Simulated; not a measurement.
# The Hf2CCl2 MXene bilayer (AA) between two gates

How does the Hf2CCl2 MXene bilayer (AA) take up charge from its gate?

Program: an electronic-structure code. Level of theory: plane-wave DFT, PBE-D3(BJ), built-in PAW. Results are calculated unless marked as measured.

**1. The structure**

The cell holds 10 atoms: 4 Cl, 4 Hf and 2 C. Cell: a = 3.289 Å, b = 3.289 Å, c = 61.766 Å, α = 90.0°, β = 90.0°, γ = 120.0°. Regions: layer 1: Hf2CCl2 MXene, 5 atoms (2 Cl, 2 Hf and 1 C); layer 2: Hf2CCl2 MXene, 5 atoms (2 Cl, 2 Hf and 1 C). Vacuum lies along c.

**2. Relaxation**

The starting cell is a guess, so the in-plane lattice and the atoms are relaxed first, with the slab cut off from its images along the normal.

Contents of input.yaml:

```yaml
crystal:
  lattice:
    - [3.289, 0.0, 0.0]
    - [-1.6445, 2.848357553, 0.0]
    - [0.0, 0.0, 61.7656770306]
  atoms:
    - { symbol: Cl, position: [0.3333333333, 0.6666666667, 0.3756131417] }
    - { symbol: Hf, position: [0.6666666667, 0.3333333333, 0.4042482603] }
    - { symbol: C, position: [0.0, 0.0, 0.4252591491] }
    - { symbol: Hf, position: [0.3333333333, 0.6666666667, 0.4462700379] }
    - { symbol: Cl, position: [0.6666666667, 0.3333333333, 0.4749051565] }
    - { symbol: Cl, position: [0.3333333333, 0.6666666667, 0.5250948435] }
    - { symbol: Hf, position: [0.6666666667, 0.3333333333, 0.5537299621] }
    - { symbol: C, position: [0.0, 0.0, 0.5747408509] }
    - { symbol: Hf, position: [0.3333333333, 0.6666666667, 0.5957517397] }
    - { symbol: Cl, position: [0.6666666667, 0.3333333333, 0.6243868583] }
  periodic: [true, true, false]
kpoints:
  mp_grid: { grid: [12, 12, 1] }
hamiltonian:
  xc: pbe
  dispersion: d3bj
scf:
  occupations: { method: fermi_dirac, width: 0.05 }
  convergence: { dr2_threshold: 1.0e-09 }
relax:
  f_tol: 0.004
  max_steps: 90
  cell: {}
output:
  write_potential: true
  write_density: true
  volumetric_format: npy
```

Launch:

```bash
$ dft run input.yaml --threads 4 --pin off --max-ram 12288MiB --backend cpu --events-out ev --progress --plain --runs-dir out
```

Numbers of over 12 decimals in the logs are rounded to 6 here.

Output:

```text
Warning: relax.cell: scf.convergence.dr2_threshold = 1e-9 eV is looser than the 1.55420063816e-10 eV advised for a relaxation that steers and ends on the stress (1e-10 eV for each atom of the cell: 10, times the square of relax.cell.stress_2d_tol = 0.05 N/m over 25.4 Å (the atoms' height at the walk's start and 5 Å past either face), 1.971e-2 GPa, over a crystal's default 0.05). What an SCF threshold leaves in a stress goes as its square root, and in the free energy as the threshold itself, and one threshold admits the most on a small cell: [figures from the program's tests cut] Set scf.convergence.dr2_threshold to 1.55420063816e-10 eV or tighter. [rest of the remark cut]
Engine: dft, aarch64-unknown-linux-gnu
Pseudopotentials: kind: paw
Pseudopotential: Cl, paw, valence charge 7, recommended cutoff 420 eV (normal), Cl.paw
Pseudopotential: Hf, paw, valence charge 26, recommended cutoff 420 eV (normal), Hf.paw
Pseudopotential: C, paw, valence charge 4, recommended cutoff 420 eV (normal), C.paw
Functional definition: PBE
  parameter kappa = 0.804
  parameter beta = 0.066725
  exchange = pbe_x(kappa = kappa, mu = beta*pi^2/3)
  correlation = pbe_c(beta = beta)
Crystal: 10 atoms, lattice volume = 578.636 Å³
Basis set: ecut = 420 eV, 11499 PW (Γ), exchange–correlation on 48×48×864 points (8 copies of the dense FFT grid, shifted against one another)
Bands: 84, of which v1, the nominal top of the filled ones, is band 70 counted from 1 (69 counted from 0)
Symmetry: 12 space group operations
Space group: P-3m1 (ITA 164), of the structure as read, at distance tolerance 8.3e-5 Å
k-points: 19 of 144
Non-local potential: Cl, projectors of the file, l = 0: 2, l = 1: 2, l = 2: 2
Non-local potential: Hf, projectors of the file, l = 0: 3, l = 1: 2, l = 2: 2, l = 3: 3
Non-local potential: C, projectors of the file, l = 0: 2, l = 1: 2, l = 2: 1
PAW form: soft (Blöchl's): semilocal exchange-correlation on the pseudo side does not see the compensation charge
PAW one-centre angular grid: Cl, 110 points (default); XC on 64 Gauss nodes
PAW one-centre angular grid: Hf, 590 points (default); XC on 64 Gauss nodes
PAW one-centre angular grid: C, 110 points (default); XC on 64 Gauss nodes
Initial density: superposition of atomic densities (neutral atoms: chi_scale 0, normalization atom), corrected by the library's trained network
Initial wavefunctions: pseudopotential atomic-orbital guess
Functional: x = pbe(κ = 0.804, μ = 0.219515), c = pbe(β = 0.066725)
SCF iter   1: F=—  HF=-67721.989440 eV  |F-HF|=—  |Δ(HF+E_count)|=         —  Δρ=2.51e-3  dr2=1.61e-1  ethr=1.77e-3  ⟨swp⟩=11.5  Hψ=9407  notcnv=0  defer=36
preconditioner: auto → LDOS  [metal: Δε(μ)=0.058 eV  Ē_g=16.811 eV  σ=0.050 eV  W_gap=0.28  n_scr=42 (ndim 8)  ℏωp=17.7 eV  f_vac=0.703  D(μ)=3.13/eV (n_scr^D=18)  β→1.0]
SCF iter   2: F=—  HF=-67721.970826 eV  |F-HF|=—  |Δ(HF+E_count)|=   1.86e-2  Δρ=2.15e-3  dr2=4.16e-2  ethr=1.15e-4  ⟨swp⟩=3.9  Hψ=3642  notcnv=0  defer=126
SCF iter   3: F=—  HF=-67721.963152 eV  |F-HF|=—  |Δ(HF+E_count)|=   7.67e-3  Δρ=4.32e-4  dr2=2.37e-3  ethr=2.97e-5  ⟨swp⟩=3.0  Hψ=2948  notcnv=0  defer=126
SCF iter   4: F=—  HF=-67721.962948 eV  |F-HF|=—  |Δ(HF+E_count)|=   2.04e-4  Δρ=1.11e-4  dr2=1.00e-4  ethr=1.70e-6  ⟨swp⟩=3.4  Hψ=3787  notcnv=0  defer=126
SCF iter   5: F=—  HF=-67721.962935 eV  |F-HF|=—  |Δ(HF+E_count)|=   1.28e-5  Δρ=4.64e-5  dr2=9.64e-6  ethr=7.17e-8  ⟨swp⟩=3.7  Hψ=4004  notcnv=0  defer=126
SCF iter   6: F=—  HF=-67721.962969 eV  |F-HF|=—  |Δ(HF+E_count)|=   3.35e-5  Δρ=1.61e-5  dr2=1.42e-6  ethr=6.88e-9  ⟨swp⟩=3.0  Hψ=3578  notcnv=0  defer=126
SCF iter   7: F=—  HF=-67721.962969 eV  |F-HF|=—  |Δ(HF+E_count)|=   5.54e-7  Δρ=5.57e-6  dr2=1.16e-7  ethr=1.02e-9  ⟨swp⟩=3.4  Hψ=4012  notcnv=0  defer=126
SCF iter   8: F=—  HF=-67721.962969 eV  |F-HF|=—  |Δ(HF+E_count)|=   3.80e-7  Δρ=1.95e-6  dr2=1.52e-8  ethr=8.30e-11  ⟨swp⟩=3.4  Hψ=3566  notcnv=0  defer=126
SCF iter   9: F=-67721.962970 eV  HF=-67721.962970 eV  |F-HF|=9.20e-9  |Δ(HF+E_count)|=   6.31e-8  Δρ=3.65e-7  dr2=5.43e-10  ethr=1.00e-12  ⟨swp⟩=11.9  Hψ=17855  notcnv=0
SCF 1 converged in 9 iterations: F = -67721.962970 eV  dr2 = 5.43e-10
  greatest PAW one-centre occupation: 0.998 electrons in one spin orbital (limit 2), on the Hf atom at site 8 (counted from 0), in its partial waves of l = 0
relax step   1: F+E_penalty+E_count = -67721.96296954 eV  Δ(F+E_penalty+E_count) = +0.000e0 eV  max|allowed force component| = 2.103e0 eV/Å  Δτ_max = 0.0000 Å  P = +5.405 N/m  Ω = 578.636 Å³  fix = [c, alpha, beta]  reactions: c +0.000 N/m  (9 SCF iters, accepted)
Crystal: 10 atoms, lattice volume = 602.881 Å³
Basis set: ecut = 420 eV, 11931 PW (Γ), exchange–correlation on 48×48×864 points (8 copies of the dense FFT grid, shifted against one another)
Initial density: handed on by an earlier stage of this run
Initial wavefunctions: those handed on with the density
iter 1 solved again at ethr=2.70e-4 eV; its pass at ethr=3.10e-3 eV (dr2=3.78e-1 eV) is discarded
SCF iter   1: F=—  HF=-67722.291362 eV  |F-HF|=—  |Δ(HF+E_count)|=         —  Δρ=9.00e-3  dr2=3.82e-1  ethr=2.70e-4  ⟨swp⟩=5.6  Hψ=10680  notcnv=0  defer=4
preconditioner: auto → LDOS  [metal: Δε(μ)=0.062 eV  Ē_g=16.847 eV  σ=0.050 eV  W_gap=0.29  n_scr=42 (ndim 8)  ℏωp=17.4 eV  f_vac=0.711  D(μ)=1.22/eV (n_scr^D=10)  β→1.0]
SCF iter   2: F=—  HF=-67722.381802 eV  |F-HF|=—  |Δ(HF+E_count)|=   9.04e-2  Δρ=7.74e-3  dr2=6.12e-1  ethr=2.70e-4  ⟨swp⟩=6.1  Hψ=4740  notcnv=0  defer=36
SCF iter   3: F=—  HF=-67722.220097 eV  |F-HF|=—  |Δ(HF+E_count)|=   1.62e-1  Δρ=1.52e-3  dr2=1.59e-2  ethr=2.70e-4  ⟨swp⟩=4.2  Hψ=3545  notcnv=0  defer=108
SCF iter   4: F=—  HF=-67722.218382 eV  |F-HF|=—  |Δ(HF+E_count)|=   1.71e-3  Δρ=3.99e-4  dr2=2.34e-3  ethr=1.13e-5  ⟨swp⟩=3.4  Hψ=3803  notcnv=0  defer=108
SCF iter   5: F=—  HF=-67722.217941 eV  |F-HF|=—  |Δ(HF+E_count)|=   4.41e-4  Δρ=1.48e-4  dr2=1.44e-4  ethr=1.67e-6  ⟨swp⟩=3.1  Hψ=3068  notcnv=0  defer=108
SCF iter   6: F=—  HF=-67722.217984 eV  |F-HF|=—  |Δ(HF+E_count)|=   4.24e-5  Δρ=5.51e-5  dr2=1.28e-5  ethr=1.03e-7  ⟨swp⟩=3.8  Hψ=3648  notcnv=0  defer=108
SCF iter   7: F=—  HF=-67722.217996 eV  |F-HF|=—  |Δ(HF+E_count)|=   1.18e-5  Δρ=1.58e-5  dr2=1.12e-6  ethr=9.17e-9  ⟨swp⟩=3.6  Hψ=3519  notcnv=0  defer=108
SCF iter   8: F=—  HF=-67722.218023 eV  |F-HF|=—  |Δ(HF+E_count)|=   2.72e-5  Δρ=5.37e-6  dr2=1.12e-7  ethr=7.97e-10  ⟨swp⟩=3.2  Hψ=3619  notcnv=0  defer=108
SCF iter   9: F=—  HF=-67722.218023 eV  |F-HF|=—  |Δ(HF+E_count)|=   1.57e-7  Δρ=1.75e-6  dr2=1.11e-8  ethr=7.97e-11  ⟨swp⟩=3.1  Hψ=3489  notcnv=0  defer=108
[...]
SCF 3 converged in 11 iterations: F = -67722.540685 eV  dr2 = 4.71e-10
relax step   3: F+E_penalty+E_count = -67722.54068544 eV  Δ(F+E_penalty+E_count) = -3.227e-1 eV  max|allowed force component| = 4.656e-1 eV/Å  Δτ_max = 0.1689 Å  P = +0.915 N/m  Ω = 604.426 Å³  energy of the carried Pulay correction = -4.081e-3 eV  fix = [c, alpha, beta]  reactions: c +0.000 N/m  (11 SCF iters, accepted)
[...]
relax step   4: F+E_penalty+E_count = -67722.56190602 eV  Δ(F+E_penalty+E_count) = -2.122e-2 eV  max|allowed force component| = 7.054e-2 eV/Å  Δτ_max = 0.0736 Å  P = +0.193 N/m  Ω = 610.587 Å³  energy of the carried Pulay correction = -5.030e-3 eV  fix = [c, alpha, beta]  reactions: c +0.000 N/m  (10 SCF iters, accepted)
[...]
relax step   5: F+E_penalty+E_count = -67722.56318168 eV  Δ(F+E_penalty+E_count) = -1.276e-3 eV  max|allowed force component| = 4.470e-2 eV/Å  Δτ_max = 0.0524 Å  P = +0.051 N/m  Ω = 609.917 Å³  energy of the carried Pulay correction = -4.927e-3 eV  fix = [c, alpha, beta]  reactions: c +0.000 N/m  (10 SCF iters, accepted)
[...]
relax step   6: F+E_penalty+E_count = -67722.56364196 eV  Δ(F+E_penalty+E_count) = -4.603e-4 eV  max|allowed force component| = 2.048e-3 eV/Å  Δτ_max = 0.0231 Å  P = +0.034 N/m  Ω = 610.078 Å³  energy of the carried Pulay correction = -4.952e-3 eV  fix = [c, alpha, beta]  reactions: c +0.000 N/m  (9 SCF iters, accepted)
[...]
relax step   7: F+E_penalty+E_count = -67722.57049161 eV  Δ(F+E_penalty+E_count) = -6.850e-3 eV  max|allowed force component| = 3.555e-3 eV/Å  Δτ_max = 0.0000 Å  P = +0.129 N/m  Ω = 610.078 Å³  fix = [c, alpha, beta]  reactions: c +0.000 N/m  stress off target by 1.29e-1 N/m on what of the cell is left free  SCF on the basis re-selected at this cell (its energy is not comparable with the rows above)  (6 SCF iters)
[...]
relax step   8: F+E_penalty+E_count = -67722.57047273 eV  Δ(F+E_penalty+E_count) = +1.888e-5 eV  max|allowed force component| = 1.572e-3 eV/Å  Δτ_max = 0.0038 Å  P = +0.032 N/m  Ω = 610.381 Å³  energy of the carried Pulay correction = -4.786e-5 eV  fix = [c, alpha, beta]  reactions: c +0.000 N/m  (7 SCF iters, accepted)
iter 1 solved again at ethr=3.26e-7 eV; its pass at ethr=3.10e-3 eV (dr2=4.57e-4 eV) is discarded
SCF iter   1: F=—  HF=-67722.570498 eV  |F-HF|=—  |Δ(HF+E_count)|=         —  Δρ=1.33e-6  dr2=1.12e-8  ethr=3.26e-7  ⟨swp⟩=6.1  Hψ=17691  notcnv=0
eigensolver tolerance schedule: the retry pair's looser diagonalisation over-reported the residual by 40844.84 of it (diagonalisation noise at an unbounded share of the residual, at the tolerance the schedule requests for it); recorded, not acted on — ethr = c·dr2/N_el stays at c = 1.0e-1
preconditioner: auto → LDOS  [insulator: Δε(μ)=0.223 eV  Ē_g=16.803 eV  σ=0.050 eV  W_gap=0.69  n_scr=40 (ndim 8)  ℏωp=17.3 eV  f_vac=0.712  D(μ)=1.56/eV (n_scr^D=12)  ε∞_Penn≈2.1  β→1.0]
SCF iter   2: F=—  HF=-67722.570509 eV  |F-HF|=—  |Δ(HF+E_count)|=   1.06e-5  Δρ=1.97e-6  dr2=4.82e-8  ethr=7.99e-12  ⟨swp⟩=7.3  Hψ=8462  notcnv=0
SCF iter   3: F=—  HF=-67722.570509 eV  |F-HF|=—  |Δ(HF+E_count)|=   9.21e-9  Δρ=7.29e-7  dr2=2.87e-9  ethr=7.99e-12  ⟨swp⟩=2.7  Hψ=2401  notcnv=0
SCF iter   4: F=—  HF=-67722.570509 eV  |F-HF|=—  |Δ(HF+E_count)|=  3.49e-10  Δρ=4.50e-7  dr2=1.54e-9  ethr=2.05e-12  ⟨swp⟩=2.7  Hψ=2739  notcnv=0
SCF iter   5: F=-67722.570509 eV  HF=-67722.570509 eV  |F-HF|=1.08e-9  |Δ(HF+E_count)|=  8.73e-11  Δρ=1.14e-7  dr2=2.50e-10  ethr=1.00e-12  ⟨swp⟩=19.3  Hψ=14986  notcnv=0
SCF 9 converged in 5 iterations: F = -67722.570509 eV  dr2 = 2.50e-10
relax step   9: F+E_penalty+E_count = -67722.57050901 eV  Δ(F+E_penalty+E_count) = -3.628e-5 eV  max|allowed force component| = 1.563e-3 eV/Å  Δτ_max = 0.0000 Å  P = +0.032 N/m  Ω = 610.381 Å³  fix = [c, alpha, beta]  reactions: c +0.000 N/m  stress off target by 3.24e-2 N/m on what of the cell is left free  SCF on the basis re-selected at this cell (its energy is not comparable with the rows above)  (5 SCF iters)
basis re-selected at this cell: Δ(F+E_penalty+E_count) = -3.628e-5 eV, ΔP = +0.000 N/m vs the last step (what re-selecting the basis moved, of the pressure what is left beyond the Pulay correction that the steps carried, after the strain that the cell walked since its last selection, with what the two solves' SCF thresholds leave and, on support functions, any second-order correction that the steps lacked; it is no m [...]
SCF converged after 5 iterations
Free energy (F): -67722.570509 eV
Harris-Foulkes:  -67722.570509 eV  (|F-HF|=1.08e-9)
Internal energy: -67722.557023 eV  (E = F + TS)
E sigma→0 (E₀):  -67722.563766 eV
Entropy (-TS):   -0.013486 eV (-1.349 meV/atom)
Fermi energy:    -3.889409 eV
--- Per-component energies (eV) ---
  E_band       = -2866.177606
  E_kinetic    = 2523.542452
  E_local      = -1814410.862416  (includes V_loc(G=0)·N_el)
  E_nonlocal   = -4808.886598
  E_hartree    = 904906.686065
  E_xc         = -1729.378732
  E_vxc        = -1678.939369  (∫ρ·V_xc dr)
  E_paw        = -30544.118317  (= ΣΔE_a)
  E_vpaw       = 5695.601697  (= ΣTr[D̂ρ^β])
  E_aug_tail   = 0.000371  (compensation charges beyond the density's cutoff)
  E_ewald      = 876343.320810
  E_disp       = -2.860657  (pairwise vdW)
  E_smearing   = -0.013486  (= −TS)
  E_closure    = -0.000000  (closes the sum)
  Σ components = -67722.570509   (vs F -67722.570509, Δ=0.00e0)
--- Forces (eV/Å), atoms counted from 1 ---
  atom   1  Cl    -0.00000000    -0.00000000    -0.00156289
  atom   2  Hf    -0.00000000     0.00000000    -0.00095740
  atom   3  C      0.00000000    -0.00000000     0.00154303
  atom   4  Hf     0.00000000    -0.00000000     0.00015018
  atom   5  Cl    -0.00000000     0.00000000     0.00087858
  atom   6  Cl    -0.00000000    -0.00000000    -0.00087858
  atom   7  Hf     0.00000000     0.00000000    -0.00015018
  atom   8  C      0.00000000     0.00000000    -0.00154303
  atom   9  Hf    -0.00000000    -0.00000000     0.00095740
  atom  10  Cl     0.00000000     0.00000000     0.00156289
  max |Σ_I F_I| component: 4.60e-17 eV/Å
--- 2D stress c σ (N/m, compression-positive) ---
        0.032387      -0.000000      -0.000000
        0.000000       0.032387       0.000000
       -0.000000       0.000000       0.000000
  P = ½ c Tr σ = 0.0324 N/m
--- Band table (eV; the first three rows and the last of 19) ---
  k-point 0: bands = [... 66 lower, -6.8511, -6.8511, -3.8231, -3.8231, -3.8193, -3.8193, -3.2268, -3.2089, ... 10 higher]
  k-point 1: bands = [... 66 lower, -6.9547, -6.9308, -4.0705, -4.0654, -3.6591, -3.6534, -3.1767, -3.1387, ... 10 higher]
  k-point 2: bands = [... 66 lower, -7.0978, -7.0761, -4.6562, -4.6361, -3.2116, -3.2032, -3.0380, -2.9572, ... 10 higher]
  k-point 18: bands = [... 66 lower, -7.2241, -7.2167, -3.4019, -3.2852, -2.9187, -2.9187, -2.9018, -2.9018, ... 10 higher]
  the weakly bound empty levels are not read free of the cell's end (no_gap_told)
--- Relaxed structure (7 steps of the walk, 7 accepted, 2 SCFs on fresh bases) ---
  F+E_penalty+E_count = -67722.57050901 eV   max|allowed force component| = 1.563e-3 eV/Å   (the final SCF, on the basis selected at the relaxed cell)
  cell:  # Å, volume = 610.3814 Å³
    - [3.378016, 0, 0]
    - [-1.689008, 2.925448, 0]
    - [0, 0, 61.7656770306]
  atoms:
    - { symbol: Cl, position: [0.333333, 0.666667, 0.379756] }
    - { symbol: Hf, position: [0.666667, 0.333333, 0.408723] }
    - { symbol: C, position: [5.759975194352154e-18, 0, 0.427652] }
    - { symbol: Hf, position: [0.333333, 0.666667, 0.446594] }
    - { symbol: Cl, position: [0.666667, 0.333333, 0.475443] }
    - { symbol: Cl, position: [0.333333, 0.666667, 0.524557] }
    - { symbol: Hf, position: [0.666667, 0.333333, 0.553406] }
    - { symbol: C, position: [-5.7599751943521535e-18, 0, 0.572348] }
    - { symbol: Hf, position: [0.333333, 0.666667, 0.591277] }
    - { symbol: Cl, position: [0.666667, 0.333333, 0.620244] }
```

Run time: 2.2 min. Hardware: 4 threads of Arm Neoverse V2, shared host; peak memory 1.8 GiB.

The steps of the relaxation:

| step | energy less that of the first step (eV) | largest force component (eV/Å) | volume (Å³) |
| --- | --- | --- | --- |
| 1 | 0.0000 | 2.1026 | 578.64 |
| 2 | -0.2551 | 2.4181 | 602.88 |
| 3 | -0.5777 | 0.4656 | 604.43 |
| 4 | -0.5989 | 0.0705 | 610.59 |
| 5 | -0.6002 | 0.0447 | 609.92 |
| 6 | -0.6007 | 0.0020 | 610.08 |
| 7* | -0.6075 | 0.0036 | 610.08 |
| 8 | -0.6075 | 0.0016 | 610.38 |
| 9* | -0.6075 | 0.0016 | 610.38 |

Relaxation steps marked * repeat the geometry before them on a plane-wave basis chosen anew for their cell, so energy and pressure can jump there.

Forces are held to the 12 operations that the run works with; a distortion that breaks them can't arise in this run.

| cell as run | before | after | change |
| --- | --- | --- | --- |
| a (Å) | 3.289 | 3.378 | +2.7 % |
| b (Å) | 3.289 | 3.378 | +2.7 % |

The atoms that moved most (Å, along periodic axes as changes of fractional coordinates times the final cell, across vacuum about the mean position):

| atom | dx | dy | dz | length |
| --- | --- | --- | --- | --- |
| Hf9 | 0.000 | 0.000 | -0.276 | 0.276 |
| Hf2 | 0.000 | 0.000 | 0.276 | 0.276 |
| Cl10 | 0.000 | 0.000 | -0.256 | 0.256 |
| Cl1 | 0.000 | 0.000 | 0.256 | 0.256 |
| C8 | 0.000 | 0.000 | -0.148 | 0.148 |
| C3 | 0.000 | 0.000 | 0.148 | 0.148 |
| Cl5 | 0.000 | 0.000 | 0.033 | 0.033 |
| Cl6 | 0.000 | 0.000 | -0.033 | 0.033 |

This step gave:

* energy at zero smearing: -67722.5638 eV

The lattice constant a goes from 3.289 to 3.378 Å.

[end of part 1 of 3]

[Logs are printed without paths, hosts, clocks, repeated set-up lines and the standing remarks that a program may print on its own settings, such as how far it seeks lower states.]

[Hosts, paths, dates, database ids (printed as entryN), source tags and the programs' standing remarks are cut or masked in the printed files.]

[Maps of the electrostatic potential energy from the program leave out the sawtooth potential of an applied field or a dipole correction, so their vacuum need not be flat; planar profiles and work functions include it.]
